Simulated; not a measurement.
# Lattice dynamics of LaH3 (model cell, started as ReO3 type), part 2 of 3

Aim: the vibrations of LaH3 (model cell, started as ReO3 type), their spectra, and whether the structure is stable.

DFT PBE, scalar-relativistic, plane waves, PAW.

So far. Step 3 (Relaxing to small forces for the phonons): The forces vanish by symmetry and the pressure is -0.004 GPa, within the tolerances set. The cell now holds 24.82 Å³/atom. The relaxed cell has a = 4.631 Å (conventional setting).

The structure was built from a prototype and need not be the compound's stable phase.

## 4. Zone-centre response

The zone centre comes first: it holds the modes that light can see, as far as symmetry allows. The response to a homogeneous field gives the Born charges and the dielectric tensor, and its change with displacement the Raman tensors.

File input.yaml:

```yaml
crystal:
  lattice:
    - [4.6307254112, 0.0, 0.0]
    - [0.0, 4.6307254112, 0.0]
    - [0.0, 0.0, 4.6307254112]
  atoms:
    - { symbol: La, position: [0.0, 0.0, 0.0] }
    - { symbol: H, position: [0.5, 0.0, 0.0] }
    - { symbol: H, position: [0.0, 0.5, 0.0] }
    - { symbol: H, position: [0.0, 0.0, 0.5] }
kpoints:
  mp_grid: { grid: [8, 8, 8] }
hamiltonian:
  xc: pbe
scf:
  occupations: { method: fixed }
output:
  eigenvalues: true
phonons:
  method: dfpt
  dielectric: true
  rigid_motions: translations
  raman: true
```

Command:

```bash
dft run input.yaml --threads 4 --pin off --max-ram 7168MiB --backend cpu --events-out ev --progress --plain --runs-dir out
```

Numbers of over 12 decimals in the logs are rounded to 6 here.

Log:

```text
[...]
Crystal: 4 atoms, lattice volume = 99.300 Å³
Basis set: ecut = 420 eV, 1935 PW (Γ), exchange–correlation on 64×64×64 points (8 copies of the dense FFT grid, shifted against one another)
Bands: 11, of which v1, the nominal top of the filled ones, is band 7 counted from 1 (6 counted from 0)
Symmetry: 48 space group operations
k-points: 170 of 512 (irreducible under 2 space group operations, time reversal used)
[...]
SCF iter   1: F=—  HF=-6298.239766 eV  |F-HF|=—  |Δ(HF+E_count)|=         —  Δρ=7.32e-3  dr2=6.16e-2  ethr=1.77e-3  ⟨swp⟩=3.1  Hψ=8924  notcnv=0  defer=6
[...]
SCF iter   9: F=-6298.222835 eV  HF=-6298.222835 eV  |F-HF|=6.00e-11  |Δ(HF+E_count)|=   2.01e-9  Δρ=8.66e-8  dr2=6.33e-12  ethr=1.00e-12  ⟨swp⟩=7.5  Hψ=11225  notcnv=0
SCF 1 converged in 9 iterations: F = -6298.222835 eV  dr2 = 6.33e-12
[...]
DFPT response loops at Γ: preconditioner auto → none (the input reference at scf.mixing.eps_inf says where Resta's filter doesn't serve); β = 0.50; Broyden in place of MSR1
── the response to a field inside a basis, on 10×10×10 k-points: an SCF that follows is theirs, and a resumed run solves both again ──
Bands: 8, of which v1, the nominal top of the filled ones, is band 7 counted from 1 (6 counted from 0)
k-points: 35 of 1000
[...]
Eigensolver: Dense (35 Hₖ)
SCF iter   1: F=—  HF=-6298.222371 eV  |F-HF|=—  |Δ(HF+E_count)|=         —  Δρ=2.05e-4  dr2=8.10e-6  ethr=1.00e-1
[...]
SCF iter   6: F=-6298.222382 eV  HF=-6298.222382 eV  |F-HF|=8.00e-11  |Δ(HF+E_count)|=  2.86e-10  Δρ=9.65e-8  dr2=2.27e-11  ethr=2.61e-12
SCF 1 converged in 6 iterations: F = -6298.222382 eV  dr2 = 2.27e-11
[...]
SCF converged after 9 iterations
Free energy (F): -6298.222835 eV
[...]
Internal energy: -6298.222835 eV  (E = F + TS)
E sigma→0 (E₀):  -6298.222835 eV
Fermi energy:    0.765090 eV
[...]
--- Band table (eV; the first three rows and the last of 170) ---
  k-point 0: bands = [... 3 lower, -14.3197, -1.8632, -1.2082, -1.2082, 3.9834, 3.9834, 3.9834, 4.0046]
  k-point 1: bands = [... 3 lower, -14.3185, -1.7712, -1.1973, -1.0607, 3.9757, 3.9858, 3.9871, 3.9871]
  k-point 2: bands = [... 3 lower, -14.3157, -1.6185, -1.1705, -0.5729, 3.9364, 3.9564, 3.9932, 3.9932]
  k-point 169: bands = [... 3 lower, -14.4902, 0.7651, 0.7651, 0.7651, 3.3175, 3.3175, 3.3175, 3.9511]
--- Phonons (Γ-DFPT): 3 representative perturbations + reference, on 170 of 512 k-points (Σ response iterations 9) ---
  k mesh reduced under 2 symmetry operations, with k and −k counted as one. Each operation leaves every solved perturbation unchanged. A smaller set is not considered because the run solves the response to a homogeneous field
  ASR residual: 1.054e-4 → 0.000e0 eV/Å²; symmetrization residual: 2.370e-7 eV/Å²
  ASR residual per site (eV/Å²): 1.05e-4 1.50e-5 1.50e-5 1.50e-5
  Γ frequencies (cm⁻¹): -254.33 -254.33 -254.33 0.00 0.00 0.00 46.31 46.31 46.31 1140.25 1140.25 1140.25
  ε∞ (high-frequency dielectric tensor):
        3.119207     0.000000     0.000000
        0.000000     3.119207     0.000000
        0.000000     0.000000     3.119207
  softest optical mode at Γ: -254.33 cm⁻¹; the repairs (sum rule, projections) moved no ω² at Γ by more than (2.19 cm⁻¹)²
  Born effective charges Z* (e; rows j = field, columns β = displacement):
    site 0:
         3.21148   -0.00000    0.00000
        -0.00000    3.21148    0.00000
        -0.00000    0.00000    3.21148
    site 1:
        -1.89683    0.00000    0.00000
         0.00000   -0.65733    0.00000
         0.00000    0.00000   -0.65733
    site 2:
        -0.65733    0.00000    0.00000
         0.00000   -1.89683    0.00000
        -0.00000    0.00000   -0.65733
    site 3:
        -0.65733    0.00000    0.00000
         0.00000   -0.65733    0.00000
        -0.00000    0.00000   -1.89683
  Z* charge neutrality: 5.470e-5 e pre-enforcement
  solved inside a basis spanned on kpoints, on 10×10×10 k-points: ε∞ is read to err by 7.1e-3, Z* by 1.2e-2 e (field_mesh: kpoints solves on kpoints); Z* is corrected for what the basis lacks
  Raman tensors (in the event stream and the table raman_tensors.tsv): an entry may err by 2.9e-3 Å², one of the second-order susceptibility by 3.8e-19 pm/V (basis, points and sum rule); their sum over the sites missed zero by 7.327e-20 Å² ahead of its enforcement
  optical modes at Γ without the LO–TO term, one row a degenerate level:
      ω (cm⁻¹)  modes    IR ((D/Å)²/amu)  static Raman (Å⁴/amu)  depolarisation
       -254.33      3             0.0000                 0.0000               —
         46.31      3            64.7206                 0.0000               —
       1140.25      3           246.8010                 0.0000               —
  optical modes at Γ + LO–TO along q̂ = [1.0000, 0.0000, 0.0000]:
      ω (cm⁻¹)  modes    IR ((D/Å)²/amu)  static Raman (Å⁴/amu)  depolarisation
       -254.33      3             0.0000                 0.0000               —
         46.31      2            43.1471                 0.0000               —
        320.91      1             9.6785                 0.0000               —
       1140.25      2           164.5340                 0.0000               —
       1383.61      1            94.1620                 0.0000               —
  optical modes at Γ + LO–TO along q̂ = [0.0000, 1.0000, 0.0000]:
      ω (cm⁻¹)  modes    IR ((D/Å)²/amu)  static Raman (Å⁴/amu)  depolarisation
       -254.33      3             0.0000                 0.0000               —
         46.31      2            43.1471                 0.0000               —
        320.91      1             9.6785                 0.0000               —
       1140.25      2           164.5340                 0.0000               —
       1383.61      1            94.1620                 0.0000               —
  optical modes at Γ + LO–TO along q̂ = [0.0000, 0.0000, 1.0000]:
      ω (cm⁻¹)  modes    IR ((D/Å)²/amu)  static Raman (Å⁴/amu)  depolarisation
       -254.33      3             0.0000                 0.0000               —
         46.31      2            43.1471                 0.0000               —
        320.91      1             9.6785                 0.0000               —
       1140.25      2           164.5340                 0.0000               —
       1383.61      1            94.1620                 0.0000               —
```

Wall time 61 s (4 threads of Arm Neoverse V2, shared host); peak memory 1.1 GiB; 3.9 min of CPU time.

The column dr2 measures how far the density is from self-consistency, as an energy; F and HF (Harris–Foulkes) agree once it is small.

Numbers from this step:

* sum-rule residual before enforcement: 1.05e-4 eV/Å²
* miss of the charge sum rule: 5.47e-5 e
* estimated error of the dielectric tensor: 0.007123
* estimated error of the Born charges: 0.01194 e
* point group: m-3m
* highest optical mode at the zone centre (no LO-TO term): 1140 cm⁻¹
* lowest optical zone-centre mode: -254.3 cm⁻¹
* mean high-frequency dielectric constant: 3.119
* largest Born charge (third of the trace): 3.211 e
* top of the zone-centre spectrum with the field: 1384 cm⁻¹

Without the LO-TO term. Patterns of degenerate modes are one choice out of their space. Modes at Γ, with each element's share of the kinetic energy (negative means imaginary):

```csv
mode,frequency (cm⁻¹),symmetry,La %,H %
1,-254.3,T2u,0,100
2,-254.3,T2u,0,100
3,-254.3,T2u,0,100
4,0.0,acoustic,98,2
5,0.0,acoustic,98,2
6,0.0,acoustic,98,2
7,46.3,T1u,1,99
8,46.3,T1u,1,99
9,46.3,T1u,1,99
10,1140.2,T1u,1,99
11,1140.2,T1u,1,99
12,1140.2,T1u,1,99
```

Displacements in mode 1 (-254.3 cm⁻¹), the largest set to 1:
```
La1  0.00  0.00  0.00
H2   0.00 -1.00 -0.87
H3  -0.17  0.00  0.87
H4   0.17  1.00  0.00
```

Displacements in mode 12 (1140.2 cm⁻¹), the largest set to 1:
```
La1  0.00  0.00 -0.01
H2   0.00  0.00 -0.01
H3   0.00  0.00 -0.01
H4   0.00  0.00  1.00
```

Optical modes at the zone centre, without and with the macroscopic field of the longitudinal modes; each column is sorted by frequency, so a row need not hold one and the same mode. Modes with and without the field, by row:

```
rank among optical modes  no field (cm⁻¹)  q along (1, 0, 0) (cm⁻¹)
                       1           -254.3                    -254.3
                       2           -254.3                    -254.3
                       3           -254.3                    -254.3
                       4             46.3                      46.3
                       5             46.3                      46.3
                       6             46.3                     320.9
                       7             1140                      1140
                       8             1140                      1140
                       9             1140                      1384
```

Born charge (rows field, columns displacement) (e), principal values of the symmetric part by kind of site:

```csv
atom,atoms with these values,low,middle,high,mean
La1,1,3.21,3.21,3.21,3.21
H2,3,-1.90,-0.66,-0.66,-1.07
```

In full for H2:

```
-1.90  0.00  0.00
 0.00 -0.66  0.00
 0.00  0.00 -0.66
```

High-frequency dielectric tensor:

```
3.12 0.00 0.00
0.00 3.12 0.00
0.00 0.00 3.12
```

Transverse modes; imaginary modes are left out. Lines of the infrared spectrum (strongest = 100):

```
position (cm⁻¹)  label  relative intensity
             46    T1u                  26
           1140    T1u                 100
```

Before it was imposed, the acoustic sum rule was missed by 1.1e-4 eV/Å² and the charge sum rule by 5.5e-5 e. Small misses are needed for a sound result but don't prove that mesh and cutoff are converged. The lowest optical mode is imaginary, 254.3i cm⁻¹, so the energy falls along it.

## 5. Response at finite wavevector

Stability and thermal properties need the whole zone. Linear response on a 4×4×4 q mesh gives force constants as far as a supercell of that size would, and the tensors from the zone-centre run are typed in so that the long-range dipole term is interpolated apart.

input.yaml, the sections that differ from step 4:

```yaml
phonons:
  method: dfpt
  qmesh: [4, 4, 4]
  temperatures: { t_max: 1000, t_step: 50 }
  qpath:
    path:
      - [[0.0, 0.0, 0.0], [0.0, 0.5, 0.0], [0.5, 0.5, 0.0], [0.0, 0.0, 0.0], [0.5, 0.5, 0.5], [0.0, 0.5, 0.0]]
      - [[0.5, 0.5, 0.5], [0.5, 0.5, 0.0]]
    npoints: 10
  non_analytic_term:
    high_frequency_dielectric_tensor: [[3.1192, 0.0, 0.0], [0.0, 3.1192, 0.0], [0.0, 0.0, 3.1192]]
    born_effective_charges:
      - { species: La, tensor: [[3.2115, 0.0, 0.0], [0.0, 3.2115, 0.0], [0.0, 0.0, 3.2115]] }
      - { species: H, tensor: [[-1.8968, 0.0, 0.0], [0.0, -0.6573, 0.0], [0.0, 0.0, -0.6573]] }
      - { species: H, tensor: [[-0.6573, 0.0, 0.0], [0.0, -1.8968, 0.0], [0.0, 0.0, -0.6573]] }
      - { species: H, tensor: [[-0.6573, 0.0, 0.0], [0.0, -0.6573, 0.0], [0.0, 0.0, -1.8968]] }
    source: "zone-centre run at this cell"
# crystal, kpoints, hamiltonian, scf, output: as in step 4
```

Log:

```text
[...]
Crystal: 4 atoms, lattice volume = 99.300 Å³
Basis set: ecut = 420 eV, 1935 PW (Γ), exchange–correlation on 64×64×64 points (8 copies of the dense FFT grid, shifted against one another)
Bands: 11, of which v1, the nominal top of the filled ones, is band 7 counted from 1 (6 counted from 0)
Symmetry: 48 space group operations
k-points: 35 of 512
[...]
SCF iter   1: F=—  HF=-6298.239730 eV  |F-HF|=—  |Δ(HF+E_count)|=         —  Δρ=7.32e-3  dr2=6.16e-2  ethr=1.77e-3  ⟨swp⟩=3.1  Hψ=1838  notcnv=0  defer=2
[...]
SCF iter   9: F=-6298.222835 eV  HF=-6298.222835 eV  |F-HF|=5.64e-11  |Δ(HF+E_count)|=   2.01e-9  Δρ=8.29e-8  dr2=5.71e-12  ethr=1.00e-12  ⟨swp⟩=5.6  Hψ=2469  notcnv=0
SCF 1 converged in 9 iterations: F = -6298.222835 eV  dr2 = 5.71e-12
[...]
NSCF: frozen V_eff on 35 k-points
[...]
DFPT response loops at q = (0, 0, 0) (fractional): preconditioner auto → none (the input reference at scf.mixing.eps_inf says where Resta's filter doesn't serve); β = 0.50; Broyden in place of MSR1
[...]
SCF converged after 9 iterations
Free energy (F): -6298.222835 eV
[...]
Internal energy: -6298.222835 eV  (E = F + TS)
E sigma→0 (E₀):  -6298.222835 eV
Fermi energy:    0.765090 eV
[...]
--- Band table (eV; the first three rows and the last of 35) ---
  k-point 0: bands = [... 3 lower, -14.3197, -1.8632, -1.2082, -1.2082, 3.9834, 3.9834, 3.9834, 4.0046]
  k-point 1: bands = [... 3 lower, -14.3185, -1.7712, -1.1973, -1.0607, 3.9757, 3.9858, 3.9871, 3.9871]
  k-point 2: bands = [... 3 lower, -14.3157, -1.6185, -1.1705, -0.5729, 3.9364, 3.9564, 3.9932, 3.9932]
  k-point 34: bands = [... 3 lower, -14.4902, 0.7651, 0.7651, 0.7651, 3.3175, 3.3175, 3.3175, 3.9511]
--- Phonons (Γ-DFPT): 3 representative perturbations + reference (Σ response iterations 9) ---
  ASR residual: 1.078e-4 → 0.000e0 eV/Å²; symmetrization residual: 1.083e-7 eV/Å²
  ASR residual per site (eV/Å²): 1.08e-4 1.49e-5 1.49e-5 1.49e-5
[...]
--- Phonons (arbitrary-q DFPT): 10 irreducible q on the 4×4×4 mesh ---
  q = [0.0000, 0.0000, 0.0000] (star 1, of the zone-centre solve; hermiticity 4.53e-8, symmetrization 1.58e-12): -254.33 -254.33 -254.33 -0.00 0.00 0.00 46.31 46.31 46.31 1140.25 1140.25 1140.25
  q = [0.0000, 0.0000, 0.2500] (star 6, 7 solved perturbations in 1240 linear systems a pass and spin channel, the states on 200 of 512 k-point pairs; hermiticity 2.96e-8, symmetrization 1.66e-13): -204.23 -204.23 -189.46 -20.21 -20.21 79.09 224.70 224.70 403.22 1139.84 1139.84 1429.23
[...]
q = [0.0000, 0.2500, -0.5000] (star 12, 12 solved perturbations on 200 of 512 k-point pairs; hermiticity 2.85e-8, symmetrization 1.09e-8): -43.80 -35.97 35.85 106.40 148.16 191.42 292.91 333.31 533.14 1139.09 1281.25 1482.53
[...]
sum rule: each row above includes the acoustic sum rule's correction from the zone centre's row sums; it moved no ω² by more than (2.00 cm⁻¹)²
  mesh force constants: q→R imaginary residual 4.02e-43; ASR residual 1.078e-4 → 0.000e0 eV/Å²; symmetrization residual 5.329e-15 eV/Å²
  interpolated dispersion: 63 rows × 12 modes
  density of states and harmonic sums: on the 16×16×16 q-mesh, interpolated from the force constants of a 4×4×4 supercell (with the dipole–dipole term of supplied tensors)
  largest difference from the sums on the solved wave vectors: F 1.02e-2 eV, S 1.62e-5 and C_V 6.70e-6 eV/K
  zero-point energy: 0.342837 eV/cell   skipped modes (ω ≤ 0): 325, of them read as no rigid motion or as one in doubt: 322 (1.875e0 modes/cell left out, lowest -254.33 cm⁻¹)   left out of the sums: 1.56e-1 of the cell's modes: C_V's classical limit lies that fraction below 3 k_B per atom; for a crystal, a wire or a layer, F and S can be off by more, and a phonons.interpolated_qmesh denser along its periods is the remedy for the sampling
```

The job ended after 3.6 min (4 threads; peak memory 1.5 GiB).

Numbers from this step:

* sum-rule residual before enforcement: 1.08e-4 eV/Å²
* lowest frequency on the path: -254.3 cm⁻¹
* highest frequency on the path or at a solved wavevector: 1534 cm⁻¹
* lowest mode on the q mesh (acoustic modes at Γ apart): -254.3 cm⁻¹

Frequencies (cm⁻¹) solved at each irreducible wavevector; negative means imaginary. Frequencies by wavevector, by row:

```
q in reciprocal lattice units  star  mode 1  mode 2  mode 3  mode 4  mode 10  mode 11  mode 12
                        0 0 0     1  -254.3  -254.3  -254.3       0     1140     1140     1140
                     0 0 0.25     6  -204.2  -204.2  -189.5   -20.2     1140     1140     1429
                     0 0 -0.5     3  -200.2  -200.2   -92.7   -28.2     1139     1139     1470
                  0 0.25 0.25    12  -163.3   -29.1    49.2      79     1140     1254     1448
                  0 0.25 -0.5    12   -43.8     -36    35.9   106.4     1139     1281     1482
                  0 -0.5 -0.5     3   -40.2    92.5    92.5   136.8     1139     1341     1505
               0.25 0.25 0.25     8  -148.8    12.8    12.8    88.2     1254     1254     1466
               0.25 0.25 -0.5    12     -89    14.2    84.5      87     1254     1296     1496
               0.25 -0.5 -0.5     6    82.6    90.6    90.6   133.4     1271     1341     1517
               -0.5 -0.5 -0.5     1   121.1   121.1   121.1   129.9     1341     1341     1534
```

[end of part 2 of 3]

[Logs are printed without paths, hosts, clocks, repeated set-up lines and the standing remarks that a program may print on its own settings, such as how far it seeks lower states.]

[Hosts, paths, dates, database ids (printed as entryN), source tags and the programs' standing remarks are cut or masked in the printed files.]
